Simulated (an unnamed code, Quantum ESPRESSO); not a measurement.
**Mode couplings of AlCu in the L11 ordering in a second program**

Wanted: phonons, linewidths and couplings of AlCu in the L11 ordering from a second program. The first relaxation steps of the session are not shown, so no cell shown is the starting entry, unless a step says so.

Method: DFT PBE, scalar-relativistic, plane waves, PAW, in the first sound run; inputs show where later runs differ, in the unnamed code and Quantum ESPRESSO 7.5.

The structure was built from a prototype and need not be the compound's stable phase.

### Step 1. The cell after earlier relaxation steps

Symmetry: R-3m, No. 166, trigonal system. Conventional cell: a = 2.784 Å, b = 2.784 Å, c = 12.335 Å, α = 90.00°, β = 90.00°, γ = 120.00°. Nearest to Al lie 6 Cu at 2.61 Å and 6 Al at 2.78 Å. Cu has 6 Al at 2.61 Å and 6 Cu at 2.78 Å nearest. Farther neighbours are not listed.

### Step 2. Tight relaxation

Residual forces and stress shift phonon frequencies, so the cell is relaxed again, with tight thresholds and the mesh and smearing of this input. Earlier relaxation steps are not shown.

Input file input.yaml:

```yaml
crystal:
  lattice:
    - [3.6864419997, 1.7177203282, 1.7177203282]
    - [1.7177203282, 3.6864419997, 1.7177203282]
    - [1.7177203282, 1.7177203282, 3.6864419997]
  atoms:
    - { symbol: Al, position: [0.0, 0.0, 0.0] }
    - { symbol: Cu, position: [0.5, 0.5, 0.5] }
kpoints:
  mp_grid: { grid: [12, 12, 12] }
hamiltonian:
  xc: pbe
scf:
  occupations: { method: methfessel_paxton, width: 0.2 }
output:
  forces: true
  stress: true
  eigenvalues: true
relax:
  adjacent_minimum: "off"
  f_tol: 0.001
  max_steps: 60
  cell: { stress_tol: 0.01 }
```

Launch:

```bash
$ dft run input.yaml --threads 4 --pin off --max-ram 8192MiB --backend cpu --events-out ev --progress --plain --runs-dir out
```

Numbers of over 12 decimals in the logs are rounded to 6 here.

The log of the run:

```text
[the first part of the log is left out]
  E_hartree    = 2471.064009
  E_xc         = -129.687907
  E_vxc        = -145.048510  (∫ρ·V_xc dr)
  E_paw        = -2129.426593  (= ΣΔE_a)
  E_vpaw       = -454.018564  (= ΣTr[D̂ρ^β])
  E_aug_tail   = 0.000278  (compensation charges beyond the density's cutoff)
  E_ewald      = -2594.285847
  E_smearing   = 0.001281  (= −TS)
  E_closure    = 0.000000  (closes the sum)
  Σ components = -7162.912120   (vs F -7162.912120, Δ=0.00e0)
--- Forces (eV/Å), atoms counted from 1 ---
  atom   1  Al    -0.00000000    -0.00000000     0.00000000
  atom   2  Cu     0.00000000    -0.00000000     0.00000000
  max |Σ_I F_I| component: 1.47e-28 eV/Å
--- Stress (GPa, compression-positive) ---
        0.008354      -0.000768      -0.000768
       -0.000768       0.008354      -0.000768
       -0.000768      -0.000768       0.008354
  P = ⅓ Tr σ = 0.0084 GPa (0.084 kbar)
--- Band table (eV; the first three rows and the last of 189) ---
  k-point 0: bands = ["-101.1409", "-58.6041", "-58.4421", "-58.4421", "1.2635", "7.4112", "8.7139", "8.7139", "9.0564", "9.0564", "9.5179", "12.6719", "25.4803", "25.4803", "25.4855"]
  k-point 1: bands = ["-101.1407", "-58.6039", "-58.4441", "-58.4426", "1.4489", "7.4891", "8.6380", "8.7566", "8.7670", "9.0423", "9.9565", "12.8348", "22.7067", "24.0083", "25.5366"]
  k-point 2: bands = ["-101.1403", "-58.6033", "-58.4493", "-58.4440", "2.0007", "7.6797", "8.3426", "8.6003", "8.9092", "9.0103", "10.5980", "13.3569", "19.5463", "22.8367", "23.8956"]
  k-point 188: bands = ["-101.1409", "-58.6042", "-58.4422", "-58.4422", "2.8698", "4.2861", "8.2482", "8.7119", "8.7119", "9.0809", "9.0809", "20.0012", "22.7279", "24.4950", "24.4950"]
--- Relaxed structure (1 steps of the walk, 1 accepted, 1 SCFs on fresh bases) ---
  F+E_penalty+E_count = -7162.91212006 eV   max|allowed force component| = 6.942e-29 eV/Å   (the final SCF, on the basis selected at the relaxed cell)
  cell:  # Å, volume = 27.6035 Å³
    - [3.6864419997, 1.7177203282, 1.7177203282]
    - [1.7177203282, 3.6864419997, 1.7177203282]
    - [1.7177203282, 1.7177203282, 3.6864419997]
  atoms:
    - { symbol: Al, position: [0.0, 0.0, 0.0] }
    - { symbol: Cu, position: [0.500000, 0.500000, 0.500000] }
```

Run time: 2.3 s. Hardware: 4 threads of Arm Neoverse V2, shared host; peak memory 0.38 GiB; 8.3 s of CPU time.

Little changed from the start: no atom moved by 0.005 Å and no cell edge by 0.1 %.

Numbers from this step:

```
pressure          : 0.008354 GPa
volume per atom   : 13.80 Å³
metallic on mesh  : yes
gap on the k-mesh : 0 eV
```

The largest force is now zero by symmetry and the largest stress component 0.0084 GPa.

### Step 3. Ground state with pw.x

ph.x needs a tightly converged ground state on the same k mesh; the cell is that of the step before.

This step: DFT PBE, scalar-relativistic, plane waves, GBRV ultrasoft pseudopotentials (Quantum ESPRESSO 7.5).

Input file pw.in:

```
 &control
    calculation='scf',
    prefix='x',
    outdir='./tmp',
    pseudo_dir='./pseudo',
    tprnfor=.true.,
    tstress=.true.,
 /
 &system
    ibrav=0,
    nat=2,
    ntyp=2,
    ecutwfc=52.0,
    ecutrho=416.0,
    occupations='smearing',
    smearing='mp',
    degauss=0.01469973,
    nbnd=21,
 /
 &electrons
    conv_thr=1.0d-11,
    mixing_beta=0.5,
 /
ATOMIC_SPECIES
 Al     26.9815  Al.upf
 Cu     63.5460  Cu.upf
CELL_PARAMETERS angstrom
     3.686442000    1.717720328    1.717720328
     1.717720328    3.686442000    1.717720328
     1.717720328    1.717720328    3.686442000
ATOMIC_POSITIONS crystal
 Al     0.000000000   0.000000000   0.000000000
 Cu     0.500000000   0.500000000   0.500000000
K_POINTS automatic
 8 8 8 0 0 0
```

Launch:

```bash
$ OMP_NUM_THREADS=1 mpirun -n 4 pw.x -nk 4 -in pw.in > pw.x.log
```

The log of the run:

```text
Program PWSCF v.7.5

     This program is part of the open-source Quantum ESPRESSO suite
     for quantum simulation of materials; please cite
         "P. Giannozzi et al., J. Phys.:Condens. Matter 21 395502 (2009);
         "P. Giannozzi et al., J. Phys.:Condens. Matter 29 465901 (2017);
         "P. Giannozzi et al., J. Chem. Phys. 152 154105 (2020);
     in publications or presentations arising from this work. More details at

     Message from routine setup:
     using ibrav=0 with symmetry is DISCOURAGED, use correct ibrav instead

     G-vector sticks info
     --------------------
     sticks:   dense  smooth     PW     G-vecs:    dense   smooth      PW
     Sum        1375     693    231                26637     9377    1839

     Using Slab Decomposition

     bravais-lattice index     =            0
     lattice parameter (alat)  =       8.3429  a.u.
     unit-cell volume          =     186.2774 (a.u.)^3
     number of atoms/cell      =            2
     number of atomic types    =            2
     number of electrons       =        22.00
     number of Kohn-Sham states=           21
     kinetic-energy cutoff     =      52.0000  Ry
     charge density cutoff     =     416.0000  Ry
     scf convergence threshold =      1.0E-11
     mixing beta               =       0.5000
     number of iterations used =            8  plain     mixing
     Exchange-correlation= SLA  PW   PBE  PBE
                           (   1   4   3   4   0   0   0)

     celldm(1)=   8.342875  celldm(2)=   0.000000  celldm(3)=   0.000000
     celldm(4)=   0.000000  celldm(5)=   0.000000  celldm(6)=   0.000000

     crystal axes: (cart. coord. in units of alat)
               a(1) = (   0.835008   0.389077   0.389077 )
               a(2) = (   0.389077   0.835008   0.389077 )
               a(3) = (   0.389077   0.389077   0.835008 )

     reciprocal axes: (cart. coord. in units 2 pi/alat)
               b(1) = (  1.701634 -0.540867 -0.540867 )
               b(2) = ( -0.540867  1.701634 -0.540867 )
               b(3) = ( -0.540867 -0.540867  1.701634 )

     PseudoPot. # 1 for Al read from file:
     ./pseudo/Al.upf
     Pseudo is Ultrasoft + core correction, Zval =  3.0
     Using radial grid of  893 points,  3 beta functions with:
                l(1) =   0
                l(2) =   1
                l(3) =   2
     Q(r) pseudized with  8 coefficients,  rinner =    0.900   0.900   0.900
                                                       0.900   0.900

     PseudoPot. # 2 for Cu read from file:
     ./pseudo/Cu.upf
     Pseudo is Ultrasoft + core correction, Zval = 19.0
     Using radial grid of  867 points,  6 beta functions with:
                l(1) =   0
                l(2) =   0
                l(3) =   1
                l(4) =   1
                l(5) =   2
                l(6) =   2
     Q(r) pseudized with  8 coefficients,  rinner =    1.150   1.150   1.150
                                                       1.150   1.150

     atomic species   valence    mass     pseudopotential
     Al                3.00    26.98150     Al( 1.00)
     Cu               19.00    63.54600     Cu( 1.00)

     12 Sym. Ops., with inversion, found

   Cartesian axes

     site n.     atom                  positions (alat units)
         1        Al     tau(   1) = (   0.0000000   0.0000000   0.0000000  )
         2        Cu     tau(   2) = (   0.8065810   0.8065810   0.8065810  )

     number of k points=    65  Methfessel-Paxton smearing, width (Ry)=  0.0147
                       cart. coord. in units 2pi/alat
        k(    1) = (   0.0000000   0.0000000   0.0000000), wk =   0.0039062
        k(    2) = (  -0.0676083  -0.0676083   0.2127042), wk =   0.0234375
        k(    3) = (  -0.1352167  -0.1352167   0.4254084), wk =   0.0234375
        k(    4) = (  -0.2028250  -0.2028250   0.6381127), wk =   0.0234375
        k(    5) = (   0.2704333   0.2704333  -0.8508169), wk =   0.0117188
        k(    6) = (  -0.1352167   0.1450959   0.1450959), wk =   0.0234375
        k(    7) = (  -0.2028250   0.0774876   0.3578001), wk =   0.0468750
        k(    8) = (  -0.2704333   0.0098792   0.5705043), wk =   0.0468750
        k(    9) = (   0.2028250   0.4831375  -0.9184252), wk =   0.0468750
        k(   10) = (   0.1352167   0.4155292  -0.7057210), wk =   0.0468750
        k(   11) = (   0.0676083   0.3479209  -0.4930168), wk =   0.0468750
        k(   12) = (   0.0000000   0.2803125  -0.2803125), wk =   0.0234375
        k(   13) = (  -0.2704333   0.2901918   0.2901918), wk =   0.0234375
        k(   14) = (  -0.3380416   0.2225835   0.5028960), wk =   0.0468750
        k(   15) = (   0.1352167   0.6958417  -0.9860335), wk =   0.0468750
        k(   16) = (   0.0676083   0.6282334  -0.7733293), wk =   0.0468750
[...]
k(   58) = (   0.8310584  -0.8508169  -0.2901918), wk =   0.0234375
        k(   59) = (   0.8310584  -0.5705043  -0.5705043), wk =   0.0234375
        k(   60) = (   0.2324627   0.2324627   0.2324627), wk =   0.0078125
        k(   61) = (   0.7057210   0.7057210  -1.2564668), wk =   0.0234375
        k(   62) = (   0.6381127   0.6381127  -1.0437626), wk =   0.0234375
        k(   63) = (   1.1789793  -0.7832086  -0.7832086), wk =   0.0234375
        k(   64) = (   1.1113709  -0.8508169  -0.5705043), wk =   0.0234375
        k(   65) = (  -0.3099503  -0.3099503  -0.3099503), wk =   0.0039062

     Dense  grid:    26637 G-vectors     FFT dimensions: (  60,  60,  60)

     Smooth grid:     9377 G-vectors     FFT dimensions: (  40,  40,  40)

     Initial potential from superposition of free atoms

     starting charge      20.9975, renormalised to      22.0000
     Starting wfcs are   17 randomized atomic wfcs +    4 random wfcs

     Self-consistent Calculation

     iteration #  1     ecut=    52.00 Ry     beta= 0.50
     Davidson diagonalization with overlap
     ethr =  1.00E-02,  avg # of iterations =  6.1

     total energy              =    -404.41002623 Ry
     estimated scf accuracy    <      10.07503591 Ry

     iteration #  2     ecut=    52.00 Ry     beta= 0.50
     Davidson diagonalization with overlap
     ethr =  1.00E-02,  avg # of iterations =  3.0

     total energy              =    -410.07626769 Ry
     estimated scf accuracy    <      14.83312040 Ry

     iteration #  3     ecut=    52.00 Ry     beta= 0.50
     Davidson diagonalization with overlap
     ethr =  1.00E-02,  avg # of iterations =  2.0

     total energy              =    -410.53552707 Ry
     estimated scf accuracy    <       2.52407632 Ry

[...]
22.1117  22.2081  26.6917  34.6081  35.9107

          k =-0.1352 0.1451 0.1451 (  1178 PWs)   bands (ev):

  -101.3950 -58.8678 -58.7217 -58.7186   1.3565   7.2138   8.1754   8.3755
     8.5471   8.7552   9.6800  13.1915  21.0929  22.5719  24.2245  24.7058
    27.9644  28.2526  29.6335  30.4603  32.0597

          k =-0.2028 0.0775 0.3578 (  1174 PWs)   bands (ev):

  -101.3944 -58.8670 -58.7284 -58.7209   2.2188   7.3843   7.9525   8.2217
     8.6623   8.7935  10.1244  14.3749  18.3374  19.4442  22.0245  24.2178
    26.8057  27.3270  30.7706  31.7976  32.1514

          k =-0.2704 0.0099 0.5705 (  1178 PWs)   bands (ev):

  -101.3935 -58.8659 -58.7376 -58.7246   3.8326   7.4260   8.0068   8.1336
     8.5247   9.1347  10.9837  13.8422  16.7139  18.1147  19.9915  20.7109
    25.3938  26.6196  30.1021  31.0643  33.1702

          k = 0.2028 0.4831-0.9184 (  1186 PWs)   bands (ev):

[...]
21.7918  25.5542  29.9531  32.9173  34.1803

          k = 0.1352 0.4155-0.7057 (  1188 PWs)   bands (ev):

[...]
23.6389  25.6350  30.0263  32.8300  34.2172

          k = 0.0676 0.3479-0.4930 (  1184 PWs)   bands (ev):

[...]
25.8555  28.2919  30.4681  31.2126  32.9961

          k = 0.0000 0.2803-0.2803 (  1180 PWs)   bands (ev):

[...]
26.8184  27.4770  31.5673  32.6132  32.6535

          k =-0.2704 0.2902 0.2902 (  1169 PWs)   bands (ev):

[...]
27.0794  28.8662  31.2831  31.5220  32.4409

          k =-0.3380 0.2226 0.5029 (  1181 PWs)   bands (ev):

[...]
25.5866  27.8753  30.3111  31.7619  32.4732

          k = 0.1352 0.6958-0.9860 (  1185 PWs)   bands (ev):

[...]
23.3920  28.7352  29.7941  31.2730  32.7756

          k = 0.0676 0.6282-0.7733 (  1193 PWs)   bands (ev):

[...]
23.6980  28.3418  30.0277  33.3288  33.9081

          k = 0.0000 0.5606-0.5606 (  1186 PWs)   bands (ev):

[...]
k =-0.4056 0.4353 0.4353 (  1180 PWs)   bands (ev):

[...]
k = 0.0676 0.9085-1.0536 (  1186 PWs)   bands (ev):

[...]
k = 0.0000 0.8409-0.8409 (  1192 PWs)   bands (ev):

[...]
k = 0.5409-0.5804-0.5804 (  1176 PWs)   bands (ev):

[...]
k = 0.0775 0.0775 0.0775 (  1176 PWs)   bands (ev):

[...]
k = 0.0099 0.0099 0.2902 (  1171 PWs)   bands (ev):

[...]
k =-0.0577-0.0577 0.5029 (  1169 PWs)   bands (ev):

[...]
k = 0.4155 0.4155-0.9860 (  1176 PWs)   bands (ev):

[...]
k = 0.3479 0.3479-0.7733 (  1172 PWs)   bands (ev):

[...]
k = 0.2803 0.2803-0.5606 (  1182 PWs)   bands (ev):

[...]
k = 0.2127 0.2127-0.3479 (  1176 PWs)   bands (ev):

[...]
k =-0.0577 0.2226 0.2226 (  1181 PWs)   bands (ev):

[...]
k =-0.1253 0.1550 0.4353 (  1180 PWs)   bands (ev):

[...]
k = 0.3479 0.6282-1.0536 (  1169 PWs)   bands (ev):

[...]
k = 0.2803 0.5606-0.8409 (  1187 PWs)   bands (ev):

[...]
k =-0.1929 0.3677 0.3677 (  1179 PWs)   bands (ev):

[...]
k = 0.7536-0.6480-0.6480 (  1181 PWs)   bands (ev):

[...]
k = 0.6860-0.7156-0.4353 (  1182 PWs)   bands (ev):

[...]
k = 0.6184-0.7832-0.2226 (  1188 PWs)   bands (ev):

[...]
k = 0.5507-0.8508-0.0099 (  1198 PWs)   bands (ev):

[...]
k = 0.6184-0.5029-0.5029 (  1185 PWs)   bands (ev):

[...]
k = 0.5507-0.5705-0.2902 (  1183 PWs)   bands (ev):

[...]
k = 0.4831-0.3578-0.3578 (  1180 PWs)   bands (ev):

[...]
k = 0.1550 0.1550 0.1550 (  1176 PWs)   bands (ev):

[...]
k = 0.0874 0.0874 0.3677 (  1165 PWs)   bands (ev):

[...]
k = 0.5606 0.5606-1.1213 (  1176 PWs)   bands (ev):

[...]
k = 0.4930 0.4930-0.9085 (  1175 PWs)   bands (ev):

[...]
k = 0.4254 0.4254-0.6958 (  1183 PWs)   bands (ev):

[...]
k = 0.0198 0.3001 0.3001 (  1169 PWs)   bands (ev):

[...]
k = 0.4930 0.7733-1.1889 (  1177 PWs)   bands (ev):

[...]
k = 0.4254 0.7057-0.9762 (  1170 PWs)   bands (ev):

[...]
k = 0.3578 0.6381-0.7635 (  1181 PWs)   bands (ev):

[...]
k = 0.9663-0.7156-0.7156 (  1176 PWs)   bands (ev):

[...]
k = 0.8987-0.7832-0.5029 (  1173 PWs)   bands (ev):

[...]
k = 0.8311-0.8508-0.2902 (  1190 PWs)   bands (ev):

[...]
24.3221  25.7093  26.8014  29.8737  31.5432

          k = 0.8311-0.5705-0.5705 (  1175 PWs)   bands (ev):

[...]
25.0439  25.7961  26.3115  28.3688  31.2450

          k = 0.2325 0.2325 0.2325 (  1149 PWs)   bands (ev):

[...]
25.3974  28.6435  29.1642  29.3640  29.3640

          k = 0.7057 0.7057-1.2565 (  1163 PWs)   bands (ev):

[...]
27.0747  27.3449  28.0937  29.2754  31.6292

          k = 0.6381 0.6381-1.0438 (  1171 PWs)   bands (ev):

  -101.3941 -58.8667 -58.7319 -58.7212   3.8328   5.6179   8.0922   8.2028
     8.6814   8.6881   8.8623  15.7467  20.7023  20.7327  22.5800  23.2313
    24.1541  26.3582  27.4828  29.3369  31.3919

          k = 1.1790-0.7832-0.7832 (  1167 PWs)   bands (ev):

  -101.3950 -58.8679 -58.7217 -58.7186   2.7798   4.4624   8.0221   8.3375
     8.5434   8.7488   8.7772  19.5392  20.7919  22.2636  22.8511  24.9826
    25.9851  27.9102  28.8547  29.9464  31.8381

          k = 1.1114-0.8508-0.5705 (  1172 PWs)   bands (ev):

  -101.3944 -58.8671 -58.7284 -58.7209   3.5447   5.1786   8.1056   8.1740
     8.6783   8.6998   8.8052  17.9214  18.4471  21.7597  23.0247  23.8973
    25.1916  27.0804  27.1129  30.2797  30.5837

          k =-0.3100-0.3100-0.3100 (  1146 PWs)   bands (ev):

  -101.3954 -58.8684 -58.7175 -58.7175   2.4903   3.9547   7.9667   8.4281
     8.4281   8.8034   8.8034  19.7177  22.3730  24.2217  24.2217  25.3776
    25.3776  28.6635  29.0088  29.4908  29.4908

     the Fermi energy is    11.7509 ev

!    total energy              =    -410.51212027 Ry
     estimated scf accuracy    <          6.2E-12 Ry
     smearing contrib. (-TS)   =       0.00014107 Ry
     internal energy E=F+TS    =    -410.51226134 Ry

     The total energy is F=E-TS. E is the sum of the following terms:
     one-electron contribution =    -373.39357477 Ry
     hartree contribution      =     196.67235523 Ry
     xc contribution           =     -43.11454901 Ry
     ewald contribution        =    -190.67649280 Ry

     convergence has been achieved in  18 iterations

     Forces acting on atoms (cartesian axes, Ry/au):

     atom    1 type  1   force =     0.00000000    0.00000000    0.00000000
     atom    2 type  2   force =     0.00000000   -0.00000000    0.00000000

     Total force =     0.000000     Total SCF correction =     0.000000

     Computing stress (Cartesian axis) and pressure

          total   stress  (Ry/bohr**3)                   (kbar)     P=       -4.17
  -0.00002838   0.00002757   0.00002757           -4.17        4.06        4.06
   0.00002757  -0.00002838   0.00002757            4.06       -4.17        4.06
   0.00002757   0.00002757  -0.00002838            4.06        4.06       -4.17

     Writing all to output data dir ./tmp/x.save/ :
     XML data file, charge density, pseudopotentials, collected wavefunctions

   JOB DONE.
```

Numbers from this step:

- pressure: -0.417 GPa

With these potentials, mesh and smearing the cell is at -0.42 GPa.

(Part 1 of 3 ends here.)

[Logs are printed without paths, hosts, clocks, repeated set-up lines and the standing remarks that a program may print on its own settings, such as how far it seeks lower states.]

[Hosts, paths, dates, database ids (printed as entryN), source tags and the programs' standing remarks are cut or masked in the printed files.]
